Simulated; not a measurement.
# 1T-CdBr2 bilayer (AA) in a perpendicular field

Aim: how the 1T-CdBr2 bilayer (AA) screens a field along its normal, and what the field does to its bands. A positive field points along +c.

Method: plane-wave DFT, PBE-D3(BJ), built-in PAW, in the first sound run; inputs show where later runs differ.

Report form: the programs' logs are mostly left out.

**1. Set-up**

The cell holds 6 atoms: 4 Br and 2 Cd. Its edges and angles: a = 4.070 Å, b = 4.070 Å, c = 46.038 Å, α = 90.0°, β = 90.0°, γ = 120.0°. Regions: layer 1: 1T-CdBr2, 3 atoms (2 Br and 1 Cd); layer 2: 1T-CdBr2, 3 atoms (2 Br and 1 Cd). Vacuum lies along c.

As a file:

```cif
data_structure
_symmetry_space_group_name_H-M 'P 1'
_symmetry_Int_Tables_number 1
_cell_length_a 4.0700
_cell_length_b 4.0700
_cell_length_c 46.0379
_cell_angle_alpha 90.000
_cell_angle_beta 90.000
_cell_angle_gamma 120.000
_cell_volume 660.44
loop_
_atom_site_label
_atom_site_type_symbol
_atom_site_fract_x
_atom_site_fract_y
_atom_site_fract_z
_atom_site_occupancy
Br1 Br 0.66667 0.33333 0.41813 1
Cd2 Cd 0.00000 0.00000 0.44169 1
Br3 Br 0.33333 0.66667 0.46525 1
Br4 Br 0.66667 0.33333 0.53475 1
Cd5 Cd 0.00000 0.00000 0.55831 1
Br6 Br 0.33333 0.66667 0.58187 1
```

**2. Relaxation**

The starting cell is a guess, so the in-plane lattice and the atoms are relaxed first, with the slab cut off from its images along the normal.

input.yaml

```yaml
crystal:
  lattice:
    - [4.07, 0.0, 0.0]
    - [-2.035, 3.5247233934, 0.0]
    - [0.0, 0.0, 46.0379454424]
  atoms:
    - { symbol: Br, position: [0.6666666667, 0.3333333333, 0.4181333423] }
    - { symbol: Cd, position: [0.0, 0.0, 0.4416897011] }
    - { symbol: Br, position: [0.3333333333, 0.6666666667, 0.4652460599] }
    - { symbol: Br, position: [0.6666666667, 0.3333333333, 0.5347539401] }
    - { symbol: Cd, position: [0.0, 0.0, 0.5583102989] }
    - { symbol: Br, position: [0.3333333333, 0.6666666667, 0.5818666577] }
  periodic: [true, true, false]
kpoints:
  mp_grid: { grid: [12, 12, 1] }
hamiltonian:
  xc: pbe
  dispersion: d3bj
scf:
  occupations: { method: fermi_dirac, width: 0.05 }
  convergence: { dr2_threshold: 1.0e-09 }
relax:
  f_tol: 0.004
  max_steps: 90
  cell: {}
output:
  write_potential: true
  write_density: true
  volumetric_format: npy
```

On the command line:

```
dft run input.yaml --threads 4 --pin off --max-ram 12288MiB --backend cpu --events-out ev --progress --plain --runs-dir out
```

It took 75 s on 4 threads of Intel Xeon Platinum 8488C (Sapphire Rapids), shared host; peak memory 1.3 GiB; 4.8 min of CPU time.

The steps of the relaxation:

| step | energy less that of the first step (eV) | largest force component (eV/Å) | volume (Å³) |
| --- | --- | --- | --- |
| 1 | 0.0000 | 3.2204 | 660.44 |
| 2 | -1.9920 | 1.4537 | 675.19 |
| 3 | -2.5178 | 0.5413 | 672.68 |
| 4 | -2.6473 | 0.1675 | 667.52 |
| 5 | -2.7081 | 0.0622 | 656.67 |
| 6 | -2.7297 | 0.0641 | 641.79 |
| 7 | -2.7321 | 0.0531 | 636.66 |
| 8 | -2.7330 | 0.0016 | 636.64 |
| 9* | -2.7318 | 0.0016 | 636.64 |

Relaxation steps marked * repeat the geometry before them on a plane-wave basis chosen anew for their cell, so energy and pressure can jump there.

Forces are held to the 12 operations that the run works with; a distortion that breaks them can't arise in this run.

```csv
cell as run,before,after,change
a (Å),4.070,3.996,-1.8 %
b (Å),4.070,3.996,-1.8 %
```

The atoms that moved most (Å, along periodic axes as changes of fractional coordinates times the final cell, across vacuum about the mean position):

```csv
atom,dx,dy,dz,length
Br6,0.000,0.000,0.967,0.967
Br1,0.000,0.000,-0.967,0.967
Cd2,0.000,0.000,-0.466,0.466
Cd5,0.000,0.000,0.466,0.466
Br4,0.000,0.000,-0.028,0.028
Br3,0.000,0.000,0.028,0.028
```

The relaxed structure:

```xyz
6
Lattice="3.9960 0.0000 0.0000 -1.9980 3.4606 0.0000 0.0000 0.0000 46.0379" Properties=species:S:1:pos:R:3
Br    1.9980    1.1535   18.2830
Cd    0.0000    0.0000   19.8684
Br    0.0000    2.3071   21.4466
Br    1.9980    1.1535   24.5914
Cd    0.0000    0.0000   26.1696
Br    0.0000    2.3071   27.7550
```

This step gave:

```
gap on the k-mesh : 3.063 eV
```

The lattice constant a goes from 4.070 to 3.996 Å.

**3. Atoms held, field 0, start network**

A sawtooth potential applies the field, turning back in the middle of the vacuum. With the dipole correction the typed value is the field outside the slab. The induced dipole is small, so the SCF threshold is tight.

The cell differs from the one that the last finished run ended in (c 46.038 → 27.472 Å).

input.yaml

```yaml
crystal:
  lattice:
    - [3.9959980668, 0.0, 0.0]
    - [-1.9979990334, 3.4606358393, 0.0]
    - [0.0, 0.0, 27.4719859899]
  atoms:
    - { symbol: Br, position: [0.6666666667, 0.3333333333, 0.3276064571] }
    - { symbol: Cd, position: [0.0, 0.0, 0.3853154438] }
    - { symbol: Br, position: [0.3333333333, 0.6666666667, 0.4427632082] }
    - { symbol: Br, position: [0.6666666667, 0.3333333333, 0.5572367918] }
    - { symbol: Cd, position: [0.0, 0.0, 0.6146845562] }
    - { symbol: Br, position: [0.3333333333, 0.6666666667, 0.6723935429] }
kpoints:
  mp_grid: { grid: [12, 12, 1] }
  band_path:
    path: [[0, 0, 0], [0.5, 0, 0], [0.33333333, 0.33333333, 0], [0, 0, 0]]
    npoints: 16
hamiltonian:
  xc: pbe
  dispersion: d3bj
scf:
  occupations: { method: fermi_dirac, width: 0.02585 }
  convergence: { dr2_threshold: 1.0e-10 }
efield:
  axis: 3
  dipole_correction: true
  ramp_position: 0.97
  ramp_width: 0.06
  amplitude: 0
output:
  dos: { projected: true, e_range: [-6, 5] }
  bader: true
  write_potential: true
  write_density: true
  volumetric_format: npy
  elf: true
```

It took 19 s on 4 threads; peak memory 0.99 GiB.

Numbers from this step:

```
dipole along the normal            : -2.59e-6 e·Å
gap along the path                 : 3.063 eV
smallest direct gap along the path : 3.063 eV
ionisation energy, upper face      : 7.197 eV
electron affinity, upper face      : 4.134 eV
gap, the smaller of path and mesh  : 3.063 eV
```

Running mean over a fixed 2.7 Å (it still follows the layers) of the planar mean; the ramp of the sawtooth is left out. Electron's electrostatic potential energy less the Fermi level against z:

z (Å), electron's electrostatic potential energy less the Fermi level (eV) and a bar from the least value:
```
      3.5       5.63 ##############################
      4.0       5.63 ##############################
      4.5       5.63 ##############################
      5.0       5.63 ##############################
      5.5       5.63 ##############################
      6.0       5.61 ##############################
      6.5       5.50 ##############################
      7.0       5.00 ############################
      7.5       3.22 #######################
      8.0       0.84 ################
      8.5      -0.88 ###########
      9.0      -2.44 ######
      9.5      -4.01 #
     10.0      -4.44 
     10.5      -3.97 #
     11.0      -4.28 #
     11.5      -4.39 
     12.0      -3.06 ####
     12.5      -1.46 #########
     13.0      -0.09 #############
     13.5       1.23 #################
     14.0       1.19 #################
     14.5      -0.17 #############
     15.0      -1.54 #########
     15.5      -3.15 ####
     16.0      -4.44 
     16.5      -4.25 #
     17.0      -3.98 #
     17.5      -4.46 
     18.0      -3.94 ##
     18.5      -2.35 ######
     19.0      -0.80 ###########
     19.5       0.97 ################
     20.0       3.35 #######################
     20.5       5.05 ############################
     21.0       5.51 ##############################
     21.5       5.61 ##############################
     22.0       5.63 ##############################
     22.5       5.63 ##############################
     23.0       5.63 ##############################
     23.5       5.63 ##############################
     24.0       5.63 ##############################
```

The density of states has structure finer than the step of the table below, so its rows give means over 0.2 eV, whole bins alone (the curve runs from -6 to 3.48 eV). Peaks (eV: height): -4.90: 18.1, -4.76: 14.8, -3.16: 12.0, -2.80: 19.6, -2.06: 13.3, -1.78: 37.0, 2.77: 15.3.

Density of states against energy, zero at the Fermi level of the run, which the smearing sets inside the gap; means over each step:

energy (eV), density of states (states/eV a cell) and a bar:
```
     -5.2        0.0 
     -5.0        7.2 ##########
     -4.8        8.8 #############
     -4.6        2.2 ###
     -4.4        0.9 #
     -4.2        2.4 ####
     -4.0        4.6 #######
     -3.8        4.4 ######
     -3.6        3.6 #####
     -3.4        4.9 #######
     -3.2        7.3 ###########
     -3.0        8.2 ############
     -2.8       10.1 ###############
     -2.6        6.2 #########
     -2.4        5.0 #######
     -2.2        8.9 #############
     -2.0        9.5 ##############
     -1.8       20.7 ##############################
     -1.6        5.9 #########
     -1.4        0.0 
     -1.2        0.0 
     -1.0        0.0 
     -0.8        0.0 
     -0.6        0.0 
     -0.4        0.0 
     -0.2        0.0 
      0.0        0.0 
      0.2        0.0 
      0.4        0.0 
      0.6        0.0 
      0.8        0.0 
      1.0        0.0 
      1.2        0.0 
      1.4        0.0 
      1.6        0.1 
      1.8        0.3 
      2.0        0.3 
      2.2        1.9 ###
      2.4        4.9 #######
      2.6        8.0 ############
      2.8        4.8 #######
      3.0        0.0 
      3.2        0.0
```

Projected DOS per atom over height of the atomic layer and energy from the Fermi level. Layers: Br Cd Br Br Cd Br from below.

Ten even steps from '_' (0.00 states/eV) to '@' (3.48 states/eV), each cell a mean:
```
____________
__::____::__
..==....==..
____________
____________
____________
____________
____________
____________
____________
____________
..__....__..
@@__@@@@__@@
++__----__++
++__++++__++
==__++++__==
::__::::__::
::__::::__::
____________
----====----
____________
____________
```
Columns: height of the atomic layer (Å) from 9 to 18.5 (not evenly spaced); rows upwards: energy from the Fermi level (eV) from -5.96 to 3.49.

The electronic bands at the labelled points (eV, zero at the Fermi level of the run, which the smearing sets inside the gap):

```
  point  band 31  band 32  band 33  band 34  band 35  band 36  band 37  band 38
      Γ    -1.63    -1.63    -1.57    -1.57     1.50     2.10     3.80     3.87
halfway    -2.23    -1.79    -1.71    -1.61     2.49     2.71     4.57     4.83
      M    -1.94    -1.87    -1.80    -1.66     2.13     2.27     4.50     4.57
halfway    -2.11    -2.06    -1.87    -1.78     2.53     2.57     5.06     5.30
      K    -2.21    -2.21    -1.85    -1.85     2.64     2.92     5.62     5.62
halfway    -2.10    -2.01    -1.92    -1.67     2.72     2.77     5.19     5.35
      Γ    -1.63    -1.63    -1.57    -1.57     1.50     2.10     3.80     3.87
```

Electrostatic potential energy in the ca plane at fractional y = 0.000, with atoms of Cd within 0.2 Å of it. With pseudopotentials it is smooth inside the atoms' cores, unlike the true potential.

Ten even steps from '0' (-26 eV) to '9' (5 eV), each cell a mean:
```
99999999999999999999861000168999999999730000
99999999999999999999874101478999999999862112
99999999999999999999987666788999999999887667
99999999999999999998888888888899999988888888
99999999999999999988888999988889999988889999
99999999999999999998888999888889999988889999
99999999999999999999888878888999999998888778
99999999999999999999986434688999999999875335
99999999999999999999873000268999999999841001
99999999999999999999861000058999999999730000
```
Columns run along c (16.0 Å, from fractional 0.07 to 0.65 of the cell; values clipped at the 3rd and 97th percentile), rows up along a (4.0 Å). Atoms in or near the plane, at fractional coordinates: Cd at (0.39, 0.00), Cd at (0.61, 0.00).

Valence density in the ca plane at fractional y = 0.000, with atoms of Cd within 0.2 Å of it. It is the smooth field of the valence electrons, not physical close to the nuclei.

Ten steps, logarithmic in the rise over the least value, from '0' (0 e/Å³) to '9' (23 e/Å³), each cell a mean:
```
00000000000000000000015898520000000000137997
00000000000000000000012565310000000000014554
00000000000000000000111121111000000001111221
00000000000000000011111000111110000011110000
00000000000000000011111000111110000111110000
00000000000000000011111000111110000011110000
00000000000000000001111111111100000011111111
00000000000000000000011333110000000000012332
00000000000000000000013687410000000000125775
00000000000000000000015899620000000000147997
```
Columns run along c (16.0 Å, from fractional 0.07 to 0.65 of the cell), rows up along a (4.0 Å). Atoms in or near the plane, at fractional coordinates: Cd at (0.39, 0.00), Cd at (0.61, 0.00).

ELF in the ca plane at fractional y = 0.000, with atoms of Cd within 0.2 Å of it. It is the smooth field of the valence electrons, not physical close to the nuclei.

Ten even steps from '0' (0.00) to '9' (0.86), each cell a mean:
```
00000000000000000000014687421000000000135885
00000000000000000011112454211110000011113443
00000000000000001345431121124542001355321111
00000000000000013678863111368874002678752112
00000000000000125789885201578985103789863113
00000000000000024688874101478885102688862112
00000000000000012467652111246763001567631111
00000000000000000123211232112321000133212332
00000000000000000000113565311000000000124664
00000000000000000000024798521000000000136996
```
Columns run along c (16.0 Å, from fractional 0.07 to 0.65 of the cell), rows up along a (4.0 Å). Atoms in or near the plane, at fractional coordinates: Cd at (0.39, 0.00), Cd at (0.61, 0.00).

The gap is 3.06 eV, with the valence edge 7.20 eV and the conduction edge 4.13 eV under the upper vacuum level.

**4. Single point, field 0.03 V/Å**

input.yaml, as its differences from that of step 3:

```diff
@@ -28,6 +28,4 @@
   ramp_width: 0.06
-  amplitude: 0
+  amplitude: 0.03
 output:
-  dos: { projected: true, e_range: [-6, 5] }
-  bader: true
   write_potential: true
@@ -35,2 +33 @@
   volumetric_format: npy
-  elf: true
```

Run time: 12 s. Hardware: 4 threads; peak memory 0.88 GiB.

The dipole is 0.0212 e·Å, and the gap 3.052 eV.

**5. Atoms held, field -0.03 V/Å**

input.yaml, as its differences from that of step 4:

```diff
@@ -28,3 +28,3 @@
   ramp_width: 0.06
-  amplitude: 0.03
+  amplitude: -0.03
 output:
```

It took 13 s on 4 threads; peak memory 0.88 GiB.

The dipole is -0.0212 e·Å, and the gap 3.052 eV.

**6. Single point, field 0.15 V/Å**

input.yaml, as its differences from that of step 5:

```diff
@@ -26,5 +26,5 @@
   dipole_correction: true
-  ramp_position: 0.97
-  ramp_width: 0.06
-  amplitude: -0.03
+  ramp_position: 0.96
+  ramp_width: 0.0801
+  amplitude: 0.15
 output:
```

Elapsed: 11 s, on 4 threads; peak memory 0.89 GiB; 43 s of CPU time.

The dipole is 0.106 e·Å, and the gap 2.928 eV.

**7. Single point, field 0.25 V/Å**

input.yaml, as its differences from that of step 6:

```diff
@@ -28,3 +28,3 @@
   ramp_width: 0.0801
-  amplitude: 0.15
+  amplitude: 0.25
 output:
```

The job ended after 12 s (4 threads; peak memory 0.89 GiB).

The dipole is 0.177 e·Å, and the gap 2.792 eV.

**8. Single point, field -0.25 V/Å**

input.yaml, as its differences from that of step 7:

```diff
@@ -28,4 +28,6 @@
   ramp_width: 0.0801
-  amplitude: 0.25
+  amplitude: -0.25
 output:
+  dos: { projected: true, e_range: [-6, 5] }
+  bader: true
   write_potential: true
@@ -33 +35,2 @@
   volumetric_format: npy
+  elf: true
```

Run time: 23 s. Hardware: 4 threads; peak memory 0.97 GiB.

The dipole is -0.177 e·Å, and the gap 2.792 eV.

**9. Response, atoms held**

This step: plane-wave DFT, PBE-D3(BJ), built-in PAW; response to a field along the normal, atoms held.

The dipoles give the slope, and the difference of two potentials shows where the field is screened.

This step gave:

| Property | Result |
| --- | --- |
| equivalent conductor thickness p/(ε₀AE) | 9.244 Å |
| distance between the outer atoms | 9.472 Å |

Dipole of the cell against applied field:

```csv
applied field (V/Å),dipole of the cell (e·Å)
-0.250,-0.177
-0.030,-0.0212
0.000,-2.6e-6
0.030,0.0212
0.150,0.106
0.250,0.177
```

Local field over the applied field, running mean. From the potentials at -0.03 and 0.03 V/Å; running mean over 2.5 Å. The local field over applied field by z:

| z (Å) | local field over applied field |
| --- | --- |
| 4.5 | 0.999 |
| 5.0 | 0.998 |
| 5.5 | 0.993 |
| 6.0 | 0.977 |
| 6.5 | 0.934 |
| 7.0 | 0.841 |
| 7.5 | 0.695 |
| 8.0 | 0.528 |
| 8.5 | 0.365 |
| 9.0 | 0.240 |
| 9.5 | 0.179 |
| 10.0 | 0.164 |
| 10.5 | 0.160 |
| 11.0 | 0.163 |
| 11.5 | 0.172 |
| 12.0 | 0.209 |
| 12.5 | 0.292 |
| 13.0 | 0.388 |
| 13.5 | 0.443 |
| 14.0 | 0.442 |
| 14.5 | 0.384 |
| 15.0 | 0.287 |
| 15.5 | 0.206 |
| 16.0 | 0.171 |
| 16.5 | 0.162 |
| 17.0 | 0.160 |
| 17.5 | 0.164 |
| 18.0 | 0.180 |
| 18.5 | 0.246 |
| 19.0 | 0.373 |
| 19.5 | 0.538 |
| 20.0 | 0.704 |
| 20.5 | 0.847 |
| 21.0 | 0.938 |
| 21.5 | 0.978 |
| 22.0 | 0.993 |
| 22.5 | 0.998 |
| 23.0 | 0.999 |

Electrons, planar mean, per unit field. The induced electron density by z:

```
z (Å)  induced electron density (e/Å³ per V/Å)
  4.5                                   2.3e-6
  5.0                                   8.3e-6
  5.5                                   3.0e-5
  6.0                                   9.9e-5
  6.5                                   3.1e-4
  7.0                                   8.8e-4
  7.5                                  0.00215
  8.0                                  0.00349
  8.5                                  0.00215
  9.0                                   7.9e-4
  9.5                                  -1.3e-4
 10.0                                 -0.00101
 10.5                                  -2.1e-4
 11.0                                   8.4e-4
 11.5                                   6.1e-4
 12.0                                  -5.2e-4
 12.5                                 -0.00150
 13.0                                 -0.00288
 13.5                                 -0.00131
 14.0                                  0.00146
 14.5                                  0.00284
 15.0                                  0.00142
 15.5                                   4.8e-4
 16.0                                  -6.8e-4
 16.5                                  -8.0e-4
 17.0                                   2.8e-4
 17.5                                  0.00102
 18.0                                   4.1e-5
 18.5                                  -8.4e-4
 19.0                                 -0.00227
 19.5                                 -0.00345
 20.0                                 -0.00206
 20.5                                  -8.4e-4
 21.0                                  -2.9e-4
 21.5                                  -9.3e-5
 22.0                                  -2.8e-5
 22.5                                  -7.8e-6
 23.0                                  -2.1e-6
```

The smaller of the gaps on the path and on the k-mesh, counted as 0 under 0.03 eV; in a wide-gap layer a fall can come from a state in the tilted vacuum. The gap by applied field:

```csv
applied field (V/Å),gap (eV)
-0.250,2.79
-0.030,3.05
0.000,3.06
0.030,3.05
0.150,2.93
0.250,2.79
```

By hand: between -0.03 and 0.03 V/Å the dipole changes by 0.04239 e·Å, a slope of 0.7064 e·Å²/V. A perfect conductor of thickness t has p = ε₀AEt, so t = 180.95 × 0.7064 / 13.829 = 9.24 Å (e/ε₀ = 180.95 V·Å, A in Å²).

The induced dipole is that of a conductor 9.24 Å thick.

[end of part 1 of 2]

[Logs are printed without paths, hosts, clocks, repeated set-up lines and the standing remarks that a program may print on its own settings, such as how far it seeks lower states.]

[Hosts, paths, dates, database ids (printed as entryN), source tags and the programs' standing remarks are cut or masked in the printed files.]

[Maps of the electrostatic potential energy from the program leave out the sawtooth potential of an applied field or a dipole correction, so their vacuum need not be flat; planar profiles and work functions include it.]

[The density of states shown here was stored with 400 of the rows of the run's finer table, so its peaks can read low, often by over a quarter, or be missed, and its means over a window can be off by a tenth or more.]
